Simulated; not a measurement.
# What other settings do to the phonons of BPd3C (built on the sites of a database entry of AlPt3C), part 2 of 2

Aim: a phonon run on BPd3C (built on the sites of a database entry of AlPt3C) at the usual settings, then tests of other inputs against it.

DFT PBEsol, scalar-relativistic, plane waves, PAW.

So far, highest frequency on the path or at a solved wavevector (cm⁻¹): step 3 (phonons on a q mesh) 712.

The structure was built from a prototype and need not be the compound's stable phase.

**4. Test: the unrelaxed cell**

The change under test: the unrelaxed cell. Away from rest the second derivatives are not those of a minimum. Against the base run the input also has a cap on SCF iterations.

Input file input.yaml:

```yaml
crystal:
  lattice:
    - [4.1067, 0.0, 0.0]
    - [0.0, 4.1067, 0.0]
    - [0.0, 0.0, 4.1067]
  atoms:
    - { symbol: B, position: [0.0, 0.0, 0.0] }
    - { symbol: Pd, position: [0.0, 0.5, 0.5] }
    - { symbol: Pd, position: [0.5, 0.0, 0.5] }
    - { symbol: Pd, position: [0.5, 0.5, 0.0] }
    - { symbol: C, position: [0.5, 0.5, 0.5] }
kpoints:
  mp_grid: { grid: [8, 8, 8] }
hamiltonian:
  xc: pbesol
scf:
  occupations: { method: methfessel_paxton, width: 0.15 }
  max_iter: 90
output:
  eigenvalues: true
phonons:
  method: dfpt
  qmesh: [2, 2, 2]
  temperatures: { t_max: 1000, t_step: 50 }
  qpath:
    path:
      - [[0.0, 0.0, 0.0], [0.0, 0.5, 0.0], [0.5, 0.5, 0.0], [0.0, 0.0, 0.0], [0.5, 0.5, 0.5], [0.0, 0.5, 0.0]]
      - [[0.5, 0.5, 0.5], [0.5, 0.5, 0.0]]
    npoints: 10
```

Launch:

```sh
dft run input.yaml --threads 8 --pin off --max-ram 14336MiB --backend cpu --events-out ev --progress --plain --runs-dir out
```

Numbers of over 12 decimals in the logs are rounded to 6 here.

Output:

```text
[...]
Crystal: 5 atoms, lattice volume = 69.259 Å³
Basis set: ecut = 420 eV, 1357 PW (Γ), exchange–correlation on 60×60×60 points (8 copies of the dense FFT grid, shifted against one another)
Bands: 37, of which v1, the nominal top of the filled ones, is band 31 counted from 1 (30 counted from 0)
Symmetry: 48 space group operations
k-points: 35 of 512
[...]
SCF iter   1: F=—  HF=-21114.557762 eV  |F-HF|=—  |Δ(HF+E_count)|=         —  Δρ=1.18e-2  dr2=1.21e-1  ethr=1.77e-3  ⟨swp⟩=5.0  Hψ=4889  notcnv=0
[...]
SCF iter   9: F=-21114.528132 eV  HF=-21114.528132 eV  |F-HF|=3.64e-12  |Δ(HF+E_count)|=  2.91e-11  S|Δr|=    0.00e0  Δρ=1.09e-7  dr2=7.24e-12  ethr=1.00e-12  ⟨swp⟩=9.1  Hψ=5966  notcnv=0
SCF 1 converged in 9 iterations: F = -21114.528132 eV  dr2 = 7.24e-12
[...]
SCF converged after 9 iterations
[...]
Free energy (F): -21114.528132 eV
[...]
Internal energy: -21114.533255 eV  (E = F + TS)
E sigma→0 (E₀):  -21114.529413 eV
Entropy (-TS):   0.005123 eV (1.025 meV/atom)
Fermi energy:    14.428231 eV
[...]
--- Band table (eV; the first three rows and the last of 35) ---
  k-point 0: bands = [... 27 lower, 13.4520, 13.4520, 13.4520, 13.5979, 15.0509, 15.3891, 15.3891, 15.3891, ... 2 higher]
  k-point 1: bands = [... 27 lower, 13.4522, 13.5123, 13.6372, 13.6372, 14.7408, 15.5656, 15.5656, 15.9729, ... 2 higher]
  k-point 2: bands = [... 27 lower, 13.2707, 13.4526, 14.0673, 14.0673, 14.8799, 15.9963, 15.9963, 16.5083, ... 2 higher]
  k-point 34: bands = [... 27 lower, 12.7731, 13.3887, 13.3887, 13.3887, 13.7907, 16.5983, 16.5983, 16.5983, ... 2 higher]
[...]
ASR residual: 8.687e-5 → 0.000e0 eV/Å²; symmetrization residual: 5.798e-6 eV/Å²
  ASR residual per site (eV/Å²): 2.35e-5 8.69e-5 8.69e-5 8.69e-5 3.15e-5
[...]
--- Phonons (arbitrary-q DFPT): 4 irreducible q on the 2×2×2 mesh ---
[...]
interpolated dispersion: 62 rows × 15 modes
[...]
```

The job ended after 92 s (8 threads of Arm Neoverse V2, shared host; peak memory 1.1 GiB).

The run finished. A setting was moved off its sound value on purpose, so it serves as a test and not as the result.

The fault put into the input: phonons at the unrelaxed input cell.

**5. Test: SCF threshold 1e-07 eV**

The change under test: SCF threshold 1e-07 eV. Left out, the threshold of a response run is 1e-10 eV or tighter, since second derivatives need a tighter ground state than energies do; the typed value is looser.

Edit input.yaml of step 4 so:

```diff
@@ -2,5 +2,5 @@
   lattice:
-    - [4.1067, 0.0, 0.0]
-    - [0.0, 4.1067, 0.0]
-    - [0.0, 0.0, 4.1067]
+    - [4.0038716247, 0.0, 0.0]
+    - [0.0, 4.0038716247, 0.0]
+    - [0.0, 0.0, 4.0038716247]
   atoms:
@@ -17,3 +17,3 @@
   occupations: { method: methfessel_paxton, width: 0.15 }
-  max_iter: 90
+  convergence: { dr2_threshold: 1.0e-07 }
 output:
```

Output:

```text
[...]
Crystal: 5 atoms, lattice volume = 64.186 Å³
Basis set: ecut = 420 eV, 1237 PW (Γ), exchange–correlation on 54×54×54 points (8 copies of the dense FFT grid, shifted against one another)
Bands: 37, of which v1, the nominal top of the filled ones, is band 31 counted from 1 (30 counted from 0)
Symmetry: 48 space group operations
k-points: 35 of 512
[...]
SCF iter   1: F=—  HF=-21114.768589 eV  |F-HF|=—  |Δ(HF+E_count)|=         —  Δρ=1.22e-2  dr2=1.20e-1  ethr=1.77e-3  ⟨swp⟩=5.0  Hψ=4912  notcnv=0
[...]
SCF iter   7: F=-21114.738690 eV  HF=-21114.738690 eV  |F-HF|=6.66e-10  |Δ(HF+E_count)|=   2.03e-8  S|Δr|=    0.00e0  Δρ=3.26e-6  dr2=6.18e-9  ethr=1.64e-10  ⟨swp⟩=7.0  Hψ=6970  notcnv=0
SCF 1 converged in 7 iterations: F = -21114.738690 eV  dr2 = 6.18e-9
[...]
SCF converged after 7 iterations
[...]
Free energy (F): -21114.738690 eV
[...]
Internal energy: -21114.742141 eV  (E = F + TS)
E sigma→0 (E₀):  -21114.739553 eV
Entropy (-TS):   0.003451 eV (0.690 meV/atom)
Fermi energy:    16.123944 eV
[...]
--- Band table (eV; the first three rows and the last of 35) ---
  k-point 0: bands = [... 27 lower, 15.0689, 15.0689, 15.0689, 15.2073, 16.8770, 16.8770, 16.8770, 17.0067, ... 2 higher]
  k-point 1: bands = [... 27 lower, 15.0691, 15.1081, 15.2592, 15.2592, 16.4706, 17.0806, 17.0806, 17.7518, ... 2 higher]
  k-point 2: bands = [... 27 lower, 14.8288, 15.0696, 15.7065, 15.7065, 16.6550, 17.5778, 17.5778, 18.3793, ... 2 higher]
  k-point 34: bands = [... 27 lower, 14.1610, 14.9808, 14.9808, 14.9808, 15.5653, 18.4970, 18.4970, 18.4970, ... 2 higher]
[...]
ASR residual: 1.134e-3 → 0.000e0 eV/Å²; symmetrization residual: 2.926e-7 eV/Å²
  ASR residual per site (eV/Å²): 1.13e-3 6.12e-4 6.12e-4 6.12e-4 4.86e-4
[...]
--- Phonons (arbitrary-q DFPT): 4 irreducible q on the 2×2×2 mesh ---
[...]
interpolated dispersion: 62 rows × 15 modes
[...]
```

The job ended after 1.7 min (8 threads; peak memory 1.1 GiB).

Numbers from this step:

- sum-rule residual before enforcement: 0.001134 eV/Å²

Frequencies (cm⁻¹) solved at each irreducible wavevector; negative means imaginary. Frequencies by wavevector, by row:

| q in reciprocal lattice units | star | mode 1 | mode 2 | mode 3 | mode 4 | mode 13 | mode 14 | mode 15 |
| --- | --- | --- | --- | --- | --- | --- | --- | --- |
| 0 0 0 | 1 | -294.9 | -294.9 | -294.9 | -98.1 | 453.4 | 453.4 | 453.4 |
| 0 0 -0.5 | 3 | -280.5 | -280.5 | -161.1 | -127 | 458.9 | 458.9 | 688.3 |
| 0 -0.5 -0.5 | 3 | -272.5 | -237.6 | -237.6 | -135.1 | 466.3 | 704.4 | 704.4 |
| -0.5 -0.5 -0.5 | 1 | -252.9 | -252.9 | -252.9 | -119.2 | 712 | 712 | 712 |

Patterns of degenerate modes are one choice out of their space. Modes at Γ, with each element's share of the kinetic energy (negative means imaginary):

| mode | frequency (cm⁻¹) | symmetry | B % | Pd % | C % |
| --- | --- | --- | --- | --- | --- |
| 1 | -294.9 | T1u | 84 | 12 | 4 |
| 2 | -294.9 | T1u | 84 | 12 | 4 |
| 3 | -294.9 | T1u | 84 | 12 | 4 |
| 4 | -98.1 | T2u | 0 | 100 | 0 |
| 5 | -98.1 | T2u | 0 | 100 | 0 |
| 6 | -98.1 | T2u | 0 | 100 | 0 |
| 7 | 0.0 | acoustic | 3 | 93 | 4 |
| 8 | 0.0 | acoustic | 3 | 93 | 4 |
| 9 | 0.0 | acoustic | 3 | 93 | 4 |
| 10 | 57.1 | T1u | 12 | 68 | 20 |
| 11 | 57.1 | T1u | 12 | 68 | 20 |
| 12 | 57.1 | T1u | 12 | 68 | 20 |
| 13 | 453.4 | T1u | 0 | 26 | 73 |
| 14 | 453.4 | T1u | 0 | 26 | 73 |
| 15 | 453.4 | T1u | 0 | 26 | 73 |

With SCF threshold 1e-07 eV the modes on the same q mesh, paired by rank, move by less than 0.1 cm⁻¹.

**6. Summary of results**

```yaml
highest_optical_mode_at_the_zone_centre_no_lo_to_term_base: 453 cm⁻¹
lowest_optical_zone_centre_mode_base: -295 cm⁻¹
highest_optical_mode_at_the_zone_centre_no_lo_to_term_scf_threshold_1e_07_ev: 453 cm⁻¹
lowest_optical_zone_centre_mode_scf_threshold_1e_07_ev: -295 cm⁻¹
```

In words: Of the tests that ran, the largest move (115.3 cm⁻¹) comes with the unrelaxed cell. With the unrelaxed cell the modes on the same q mesh, paired by rank, move by up to 115.3 cm⁻¹, and the result is not to be trusted. With SCF threshold 1e-07 eV the modes on the same q mesh, paired by rank, move by less than 0.1 cm⁻¹. The base run itself has imaginary modes: it ran to its end, but the structure is not a minimum. The q mesh stands for a supercell only 8.0 Å across, so branches between the solved wavevectors are rough. With no gap, or one that is small against the smearing, the frequencies hang on the k mesh and the smearing, most of all near Kohn anomalies. The phonon runs are without spin polarisation, although the cell has an odd electron count. A phonon run warned that its eigensolver left some bands unconverged in a pass. The starting cell was built on a prototype and not taken from a measurement, so the phase need not exist. These are harmonic frequencies at zero temperature: anharmonic shifts, linewidths and thermal expansion are left out.

[Logs are printed without paths, hosts, clocks, repeated set-up lines and the standing remarks that a program may print on its own settings, such as how far it seeks lower states.]

[Hosts, paths, dates, database ids (printed as entryN), source tags and the programs' standing remarks are cut or masked in the printed files.]
